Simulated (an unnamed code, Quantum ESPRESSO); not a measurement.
# Mode couplings of AlZn in the L10 ordering in a second program, part 2 of 5

Each step names its level of theory.

So far. Step 2 (Tight relaxation): The largest force is now zero by symmetry and the largest stress component 0.0061 GPa. Step 3 (Ground state with pw.x): With these potentials, mesh and smearing the cell is at -0.17 GPa. The relaxed cell has a = 2.812, c = 3.867 Å (conventional setting).

The structure was built from a prototype and need not be the compound's stable phase.

## Step 4: Second program, linear response: Gaussian smearing of 0.2 eV

Level of this step: DFT PBEsol, scalar-relativistic, plane waves, GBRV ultrasoft pseudopotentials (Quantum ESPRESSO).

ph.x gives each mode's frequency and linewidth; λ of a mode follows from Gaussian double-delta sums over the k mesh, here at four widths.

Contents of ph.in:

```
phonons and couplings
&inputph
   prefix = 'x'
   outdir = './tmp'
   tr2_ph = 1.0d-15
   fildyn = 'x.dyn'
   fildvscf = 'dvscf'
   ldisp = .true.
   nq1 = 2
   nq2 = 2
   nq3 = 2
   electron_phonon = 'simple'
   el_ph_ngauss = 0
   el_ph_sigma = 0.00734986
   el_ph_nsigma = 4
   alpha_mix(1) = 0.5
   amass(1) = 26.9815
   amass(2) = 65.38
/
```

The run is started by

```bash
> OMP_NUM_THREADS=1 mpirun -n 4 ph.x -nk 4 -in ph.in > ph.x.log
```

Output:

```text
[banner, memory and clock lines left out]
Program PHONON v.7.5

     ./tmp/x.save/

     IMPORTANT: XC functional enforced from input :
     Exchange-correlation= PBESOL
                           (   1   4  10   8   0   0   0)
     Any further DFT definition will be discarded
     Please, verify this is what you really want

     G-vector sticks info

     Reading collected, re-writing distributed wavefunctions in ./tmp/

     Dynamical matrices for ( 2, 2, 2)  uniform grid of q-points
     (   6 q-points):
       N         xq(1)         xq(2)         xq(3)
       1   0.000000000   0.000000000   0.000000000
       2   0.000000000   0.000000000  -0.363526885
       3   0.000000000  -0.500000000   0.000000000
       4   0.000000000  -0.500000000  -0.363526885
       5  -0.500000000  -0.500000000   0.000000000
       6  -0.500000000  -0.500000000  -0.363526885

     Number and degeneracy of irreps per q-point
       N         xq(1)         xq(2)         xq(3)   N irreps
       1   0.000000000   0.000000000   0.000000000       4
        1   1   2   2
       2   0.000000000   0.000000000  -0.363526885       4
        1   2   1   2
       3   0.000000000  -0.500000000   0.000000000       6
     No degeneracy
       4   0.000000000  -0.500000000  -0.363526885       6
     No degeneracy
       5  -0.500000000  -0.500000000   0.000000000       4
        1   1   2   2
       6  -0.500000000  -0.500000000  -0.363526885       4
        1   2   1   2

     Saving dvscf to file. Distribute only q points, not irreducible representations.

     Calculation of q =    0.0000000   0.0000000   0.0000000

     phonons and couplings

     bravais-lattice index     =            6
     lattice parameter (alat)  =       5.3130  a.u.
     unit-cell volume          =     206.2753 (a.u.)^3
     number of atoms/cell      =            2
     number of atomic types    =            2
     kinetic-energy cut-off    =      52.0000  Ry
     charge density cut-off    =     416.0000  Ry
     convergence threshold     =      1.0E-15
     beta                      =       0.5000
     number of iterations used =            4
     Exchange-correlation= PBESOL
                           (   1   4  10   8   0   0   0)

     celldm(1)=    5.31298  celldm(2)=    0.00000  celldm(3)=    1.37541
     celldm(4)=    0.00000  celldm(5)=    0.00000  celldm(6)=    0.00000

     crystal axes: (cart. coord. in units of alat)
               a(1) = (  1.0000  0.0000  0.0000 )
               a(2) = (  0.0000  1.0000  0.0000 )
               a(3) = (  0.0000  0.0000  1.3754 )

     reciprocal axes: (cart. coord. in units 2 pi/alat)
               b(1) = (  1.0000  0.0000  0.0000 )
               b(2) = (  0.0000  1.0000  0.0000 )
               b(3) = (  0.0000  0.0000  0.7271 )

     Atoms inside the unit cell:

     Cartesian axes

     site n.  atom      mass           positions (alat units)
        1  Al     26.9815   tau(    1) = (    0.00000    0.00000    0.00000  )
        2  Zn     65.3800   tau(    2) = (    0.50000    0.50000    0.68771  )

     Computing dynamical matrix for
                    q = (   0.0000000   0.0000000   0.0000000 )

     17 Sym.Ops. (with q -> -q+G )

     G cutoff =  297.4469  (  29579 G-vectors)     FFT grid: ( 36, 36, 48)
     G cutoff =  148.7234  (  10401 G-vectors)  smooth grid: ( 25, 25, 36)

     number of k points=    60  Gaussian smearing, width (Ry)=  0.0147

     PseudoPot. # 1 for Al read from file:
     ./pseudo/Al.upf
     Pseudo is Ultrasoft + core correction, Zval =  3.0
     Using radial grid of  893 points,  3 beta functions with:
                l(1) =   0
                l(2) =   1
                l(3) =   2
     Q(r) pseudized with  8 coefficients,  rinner =    0.900   0.900   0.900
                                                       0.900   0.900

     PseudoPot. # 2 for Zn read from file:
     ./pseudo/Zn.upf
     Pseudo is Ultrasoft, Zval = 20.0
     Using radial grid of  943 points,  6 beta functions with:
                l(1) =   0
                l(2) =   0
                l(3) =   1
                l(4) =   1
                l(5) =   2
                l(6) =   2
     Q(r) pseudized with  8 coefficients,  rinner =    1.100   1.100   1.100
                                                       1.100   1.100

     Mode symmetry, D_4h(4/mmm) point group:

     Atomic displacements:
     There are    4 irreducible representations

     Representation     1      1 modes -  To be done

     Representation     2      1 modes -  To be done

     Representation     3      2 modes -  To be done

     Representation     4      2 modes -  To be done

     Alpha used in Ewald sum =   2.8000

     Representation #   1 mode #   1

     Self-consistent Calculation

     Pert. #  1: Fermi energy shift (Ry) =     0.0000E+00     0.0000E+00

      thresh= 1.000E-02 alpha_mix =  0.500 |ddv_scf|^2 =  5.915E-07

     Pert. #  1: Fermi energy shift (Ry) =     0.0000E+00     0.0000E+00

      thresh= 7.691E-05 alpha_mix =  0.500 |ddv_scf|^2 =  4.117E-08

     Pert. #  1: Fermi energy shift (Ry) =     0.0000E+00     0.0000E+00

      thresh= 2.029E-05 alpha_mix =  0.500 |ddv_scf|^2 =  8.851E-09

     Pert. #  1: Fermi energy shift (Ry) =     0.0000E+00     0.0000E+00

      thresh= 9.408E-06 alpha_mix =  0.500 |ddv_scf|^2 =  1.631E-11

     Pert. #  1: Fermi energy shift (Ry) =     0.0000E+00     0.0000E+00

      thresh= 4.038E-07 alpha_mix =  0.500 |ddv_scf|^2 =  2.145E-13

     Pert. #  1: Fermi energy shift (Ry) =     0.0000E+00     0.0000E+00

      thresh= 4.631E-08 alpha_mix =  0.500 |ddv_scf|^2 =  2.607E-14

     Pert. #  1: Fermi energy shift (Ry) =     0.0000E+00     0.0000E+00

      thresh= 1.614E-08 alpha_mix =  0.500 |ddv_scf|^2 =  7.880E-18

     End of self-consistent calculation

     Convergence has been achieved

     Representation #   2 mode #   2

     Self-consistent Calculation

     Pert. #  1: Fermi energy shift (Ry) =     0.0000E+00     0.0000E+00

      thresh= 1.000E-02 alpha_mix =  0.500 |ddv_scf|^2 =  2.829E-04

     Pert. #  1: Fermi energy shift (Ry) =     0.0000E+00     0.0000E+00

      thresh= 1.682E-03 alpha_mix =  0.500 |ddv_scf|^2 =  9.835E-06

     Pert. #  1: Fermi energy shift (Ry) =     0.0000E+00     0.0000E+00

      thresh= 3.136E-04 alpha_mix =  0.500 |ddv_scf|^2 =  1.345E-06

     Pert. #  1: Fermi energy shift (Ry) =     0.0000E+00     0.0000E+00

      thresh= 1.160E-04 alpha_mix =  0.500 |ddv_scf|^2 =  3.649E-09

     Pert. #  1: Fermi energy shift (Ry) =     0.0000E+00     0.0000E+00

      thresh= 6.041E-06 alpha_mix =  0.500 |ddv_scf|^2 =  2.401E-11

     Pert. #  1: Fermi energy shift (Ry) =     0.0000E+00     0.0000E+00

[...]
Q(r) pseudized with  8 coefficients,  rinner =    0.900   0.900   0.900
                                                       0.900   0.900

     PseudoPot. # 2 for Zn read from file:
     ./pseudo/Zn.upf
     Pseudo is Ultrasoft, Zval = 20.0
     Using radial grid of  943 points,  6 beta functions with:
[...]
Q(r) pseudized with  8 coefficients,  rinner =    1.100   1.100   1.100
                                                       1.100   1.100

     atomic species   valence    mass     pseudopotential
     Al                3.00    26.98150     Al( 1.00)
     Zn               20.00    65.38000     Zn( 1.00)

     16 Sym. Ops., with inversion, found

   Cartesian axes

     site n.     atom                  positions (alat units)
         1        Al     tau(   1) = (   0.0000000   0.0000000   0.0000000  )
         2        Zn     tau(   2) = (   0.5000000   0.5000000   0.6877070  )

     number of k points=   120  Gaussian smearing, width (Ry)=  0.0147

     Number of k-points >= 100: set verbosity='high' to print them.

     Dense  grid:    29579 G-vectors     FFT dimensions: (  36,  36,  48)

     Smooth grid:    10401 G-vectors     FFT dimensions: (  25,  25,  36)

     The potential is recalculated from file :
     ./tmp/_ph0/x.q_6/x.save/charge-density

     Starting wfcs are   17 atomic +    4 random wfcs

     Band Structure Calculation
     Davidson diagonalization with overlap

     ethr =  4.35E-11,  avg # of iterations = 15.0

     End of band structure calculation

     Number of k-points >= 100: set verbosity='high' to print the bands.

     the Fermi energy is    11.0969 ev

     Writing config to output data dir ./tmp/_ph0/x.q_6/x.save/ :
     XML data file

     phonons and couplings

     bravais-lattice index     =            6
     lattice parameter (alat)  =       5.3130  a.u.
     unit-cell volume          =     206.2753 (a.u.)^3
     number of atoms/cell      =            2
     number of atomic types    =            2
     kinetic-energy cut-off    =      52.0000  Ry
     charge density cut-off    =     416.0000  Ry
     convergence threshold     =      1.0E-15
     beta                      =       0.5000
     number of iterations used =            4
     Exchange-correlation= PBESOL
                           (   1   4  10   8   0   0   0)

     celldm(1)=    5.31298  celldm(2)=    0.00000  celldm(3)=    1.37541
     celldm(4)=    0.00000  celldm(5)=    0.00000  celldm(6)=    0.00000

     crystal axes: (cart. coord. in units of alat)
               a(1) = (  1.0000  0.0000  0.0000 )
               a(2) = (  0.0000  1.0000  0.0000 )
               a(3) = (  0.0000  0.0000  1.3754 )

     reciprocal axes: (cart. coord. in units 2 pi/alat)
               b(1) = (  1.0000  0.0000  0.0000 )
               b(2) = (  0.0000  1.0000  0.0000 )
               b(3) = (  0.0000  0.0000  0.7271 )

     Atoms inside the unit cell:

     Cartesian axes

     site n.  atom      mass           positions (alat units)
        1  Al     26.9815   tau(    1) = (    0.00000    0.00000    0.00000  )
        2  Zn     65.3800   tau(    2) = (    0.50000    0.50000    0.68771  )

     Computing dynamical matrix for
                    q = (  -0.5000000  -0.5000000  -0.3635269 )

     17 Sym.Ops. (with q -> -q+G )

     G cutoff =  297.4469  (  29579 G-vectors)     FFT grid: ( 36, 36, 48)
     G cutoff =  148.7234  (  10401 G-vectors)  smooth grid: ( 25, 25, 36)

     number of k points=   120  Gaussian smearing, width (Ry)=  0.0147

     PseudoPot. # 1 for Al read from file:
     ./pseudo/Al.upf
     Pseudo is Ultrasoft + core correction, Zval =  3.0
     Using radial grid of  893 points,  3 beta functions with:
[...]
l(2) =   1
                l(3) =   2
     Q(r) pseudized with  8 coefficients,  rinner =    0.900   0.900   0.900
                                                       0.900   0.900

     PseudoPot. # 2 for Zn read from file:
     ./pseudo/Zn.upf
     Pseudo is Ultrasoft, Zval = 20.0
     Using radial grid of  943 points,  6 beta functions with:
                l(1) =   0
                l(2) =   0
                l(3) =   1
                l(4) =   1
                l(5) =   2
                l(6) =   2
     Q(r) pseudized with  8 coefficients,  rinner =    1.100   1.100   1.100
                                                       1.100   1.100

     Mode symmetry, D_4h(4/mmm) point group:

     Atomic displacements:
     There are    4 irreducible representations

     Representation     1      1 modes -  To be done

     Representation     2      2 modes -  To be done

     Representation     3      1 modes -  To be done

     Representation     4      2 modes -  To be done

     Alpha used in Ewald sum =   2.8000

     Representation #   1 mode #   1

     Self-consistent Calculation

[...]
End of self-consistent calculation

     Convergence has been achieved

     Representation #   2 modes #   2   3

     Self-consistent Calculation

[...]
End of self-consistent calculation

     Convergence has been achieved

     Representation #   3 mode #   4

     Self-consistent Calculation

[...]
thresh= 6.253E-09 alpha_mix =  0.500 |ddv_scf|^2 =  1.864E-18

     End of self-consistent calculation

     Convergence has been achieved

     Representation #   4 modes #   5   6

     Self-consistent Calculation

      thresh= 1.000E-02 alpha_mix =  0.500 |ddv_scf|^2 =  1.103E-07

      thresh= 3.321E-05 alpha_mix =  0.500 |ddv_scf|^2 =  8.940E-09

      thresh= 9.455E-06 alpha_mix =  0.500 |ddv_scf|^2 =  1.962E-09

      thresh= 4.429E-06 alpha_mix =  0.500 |ddv_scf|^2 =  2.054E-12

      thresh= 1.433E-07 alpha_mix =  0.500 |ddv_scf|^2 =  2.324E-14

      thresh= 1.524E-08 alpha_mix =  0.500 |ddv_scf|^2 =  2.090E-15

      thresh= 4.572E-09 alpha_mix =  0.500 |ddv_scf|^2 =  5.555E-19

     End of self-consistent calculation

     Convergence has been achieved

     Number of q in the star =    1
     List of q in the star:
          1  -0.500000000  -0.500000000  -0.363526885

     Diagonalizing the dynamical matrix

     q = (   -0.500000000  -0.500000000  -0.363526885 )

 **************************************************************************
     freq (    1) =       3.785076 [THz] =     126.256560 [cm-1]
     freq (    2) =       3.829314 [THz] =     127.732165 [cm-1]
     freq (    3) =       3.829314 [THz] =     127.732165 [cm-1]
     freq (    4) =       5.420419 [THz] =     180.805718 [cm-1]
     freq (    5) =       7.525500 [THz] =     251.023657 [cm-1]
     freq (    6) =       7.525500 [THz] =     251.023657 [cm-1]
 **************************************************************************

     Mode symmetry, D_4h(4/mmm) point group:

     freq (   1-   1) =        126.3  [cm-1]   --> B_2g X_3  M_3
     freq (   2-   3) =        127.7  [cm-1]   --> E_g  X_5  M_5
     freq (   4-   4) =        180.8  [cm-1]   --> A_2u X_4' M_4'
     freq (   5-   6) =        251.0  [cm-1]   --> E_u  X_5' M_5'

     Gaussian Broadening:   0.007 Ry, ngauss=   0
     DOS =  6.906765 states/spin/Ry/Unit Cell at Ef= 11.077875 eV
     double delta at Ef =409.554330
[...]
Gaussian Broadening:   0.015 Ry, ngauss=   0
     DOS =  5.024057 states/spin/Ry/Unit Cell at Ef= 11.096921 eV
     double delta at Ef =157.443903
[...]
Gaussian Broadening:   0.022 Ry, ngauss=   0
     DOS =  4.755302 states/spin/Ry/Unit Cell at Ef= 11.103083 eV
     double delta at Ef =110.049258
[...]
lambda(    5)=  0.3996   gamma=  102.76 GHz
     lambda(    6)=  0.3996   gamma=  102.76 GHz

     Gaussian Broadening:   0.029 Ry, ngauss=   0
     DOS =  4.591357 states/spin/Ry/Unit Cell at Ef= 11.103974 eV
     double delta at Ef = 86.894939
     lambda(    1)=  0.0886   gamma=    5.57 GHz
     lambda(    2)=  0.1766   gamma=   11.35 GHz
     lambda(    3)=  0.1766   gamma=   11.35 GHz
     lambda(    4)=  0.1283   gamma=   16.53 GHz
     lambda(    5)=  0.2809   gamma=   69.76 GHz
     lambda(    6)=  0.2809   gamma=   69.76 GHz
```

This step gave:

```
highest frequency, solved or plainly interpolated : 317.6 cm⁻¹
omega log against width                           : 25.29, 23.51, 21.56, 19.99 meV, at widths 0.1 to 0.4 eV
```

As ph.x prints them, no sum rule imposed; at the zone centre the sum is no linewidth. Double-delta sums:

```csv
q1,q2,q3,star,mode,omega (meV),"lambda_q, sigma 0.1 eV","lambda_q, sigma 0.2 eV","lambda_q, sigma 0.3 eV","lambda_q, sigma 0.4 eV",half width at sigma 0.2 (meV)
0,0,0,1,1,-2.612,0,0,-0.0017,-0.0105,0
0,0,0,1,2,-2.612,0,0,-0.0017,-0.0105,0
0,0,0,1,3,-1.818,0,0,0,0,4.14e-5
0,0,0,1,4,19.45,0,0,0.0011,0.0072,0
0,0,0,1,5,19.45,0,0,0.0011,0.0072,0
0,0,0,1,6,31.49,8.00e-4,0.0146,0.0645,0.1121,0.01683
0,0,-0.5,1,1,6.974,0,0.0086,0.0902,0.1675,4.96e-4
0,0,-0.5,1,2,6.974,0,0.0086,0.0902,0.1675,4.96e-4
0,0,-0.5,1,3,13.29,0,0.0015,0.0163,0.0473,3.31e-4
0,0,-0.5,1,4,13.29,0,0.0015,0.0163,0.0473,3.31e-4
0,0,-0.5,1,5,17.98,0,0.002,0.0178,0.0341,7.44e-4
0,0,-0.5,1,6,32.03,0,5.00e-4,0.0052,0.0144,6.62e-4
0,-0.5,0,2,1,11.54,1.00e-4,0.0038,0.0049,0.0062,5.79e-4
0,-0.5,0,2,2,15.36,0.007,0.0976,0.1162,0.1115,0.02672
0,-0.5,0,2,3,15.98,9.00e-4,0.0667,0.0764,0.0641,0.01977
0,-0.5,0,2,4,16.4,1.85,0.8642,0.5479,0.4006,0.2697
0,-0.5,0,2,5,23.41,0.0106,0.1672,0.1933,0.1745,0.1062
0,-0.5,0,2,6,33.74,2.395,1.084,0.6691,0.4765,1.431
0,-0.5,-0.5,2,1,8.172,1.00e-4,0.0025,0.0056,0.019,2.07e-4
0,-0.5,-0.5,2,2,9.624,2.00e-4,0.0038,0.0187,0.0337,4.14e-4
0,-0.5,-0.5,2,3,12.57,0.099,0.0365,0.021,0.0209,0.0067
0,-0.5,-0.5,2,4,16.66,0.0431,0.0195,0.012,0.0082,0.006286
0,-0.5,-0.5,2,5,30.05,0.0046,0.0656,0.0807,0.0733,0.06869
0,-0.5,-0.5,2,6,39.38,0.0337,0.0127,0.0164,0.0301,0.02287
-0.5,-0.5,0,1,1,12.83,0.002,0.1432,0.1622,0.1277,0.02734
-0.5,-0.5,0,1,2,13.22,0.0019,0.122,0.1457,0.1287,0.02473
-0.5,-0.5,0,1,3,13.22,0.0019,0.122,0.1457,0.1287,0.02473
-0.5,-0.5,0,1,4,23.82,4.00e-4,0.0279,0.0317,0.0255,0.01836
-0.5,-0.5,0,1,5,36.24,0.002,0.0808,0.0843,0.0768,0.123
-0.5,-0.5,0,1,6,36.24,0.002,0.0808,0.0843,0.0768,0.123
-0.5,-0.5,-0.5,1,1,15.65,0.6994,0.2571,0.1318,0.0886,0.07308
-0.5,-0.5,-0.5,1,2,15.84,0.0078,0.1228,0.1666,0.1766,0.03573
-0.5,-0.5,-0.5,1,3,15.84,0.0078,0.1228,0.1666,0.1766,0.03573
-0.5,-0.5,-0.5,1,4,22.42,0.0045,0.0893,0.1257,0.1283,0.05203
-0.5,-0.5,-0.5,1,5,31.12,1.733,0.6985,0.3996,0.2809,0.7849
-0.5,-0.5,-0.5,1,6,31.12,1.733,0.6985,0.3996,0.2809,0.7849
```

Mean over the q mesh without its centre; few wavevectors enter, so none of the widths can be taken as converged. Coupling constant λ, lambda against Gaussian width:

```csv
Gaussian width (eV),"coupling constant λ, lambda"
0.100,1.87
0.200,1.06
0.300,0.829
0.400,0.716
```

λ runs from 1.87 at 0.1 eV to 0.716 at 0.4 eV.

(Continued in part 3 of 5.)

[Logs are printed without paths, hosts, clocks, repeated set-up lines and the standing remarks that a program may print on its own settings, such as how far it seeks lower states.]

[Hosts, paths, dates, database ids (printed as entryN), source tags and the programs' standing remarks are cut or masked in the printed files.]
